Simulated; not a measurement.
Records of electronic-structure calculations.

```cif
data_ag
_symmetry_space_group_name_H-M 'P 1'
_symmetry_Int_Tables_number 1
_cell_length_a 10.9500
_cell_length_b 12.6690
_cell_length_c 2.8256
_cell_angle_alpha 90.000
_cell_angle_beta 90.000
_cell_angle_gamma 90.000
_cell_volume 391.98
loop_
_atom_site_label
_atom_site_type_symbol
_atom_site_fract_x
_atom_site_fract_y
_atom_site_fract_z
_atom_site_occupancy
Ag1 Ag 0.50000 0.72887 0.00000 1
Ag2 Ag 0.50000 0.50000 0.00000 1
Ag3 Ag 0.31298 0.38574 0.50000 1
Ag4 Ag 0.31298 0.61426 0.50000 1
Ag5 Ag 0.68702 0.38574 0.50000 1
Ag6 Ag 0.68702 0.61426 0.50000 1
Ag7 Ag 0.50000 0.27113 0.00000 1
_calc_subject 'The perfect Ag wire along [110], 7 atoms a period'
_calc_method 'DFT PBE, plane waves, PAW; relaxation of a wire's period; PAW set soft_1 (and 1 further level or step)'
_calc_program 'unnamed code'
_calc_settings_of_one_run 'cutoff 420 eV, 1×1×28 k-mesh, Fermi-Dirac occupations, smearing width 0.05 eV, PAW set soft 1'
_calc_cost '2 runs, 66 s in all on 4 threads of Intel Xeon Platinum 8259CL at 2.50GHz (Skylake/Cascade Lake), shared host (the runs of this entry)'
_calc_notes 'Values taken over the cell’s volume include its vacuum.'
_calc_cell_length_pbe '2.826 Å'
_calc_ballistic_conductance_by_band_crossings_a_lower_bound_pbe '6 G₀'
```

[Logs are printed without paths, hosts, clocks, repeated set-up lines and the standing remarks that a program may print on its own settings, such as how far it seeks lower states.]

[Hosts, paths, dates, database ids (printed as entryN), source tags and the programs' standing remarks are cut or masked in the printed files.]
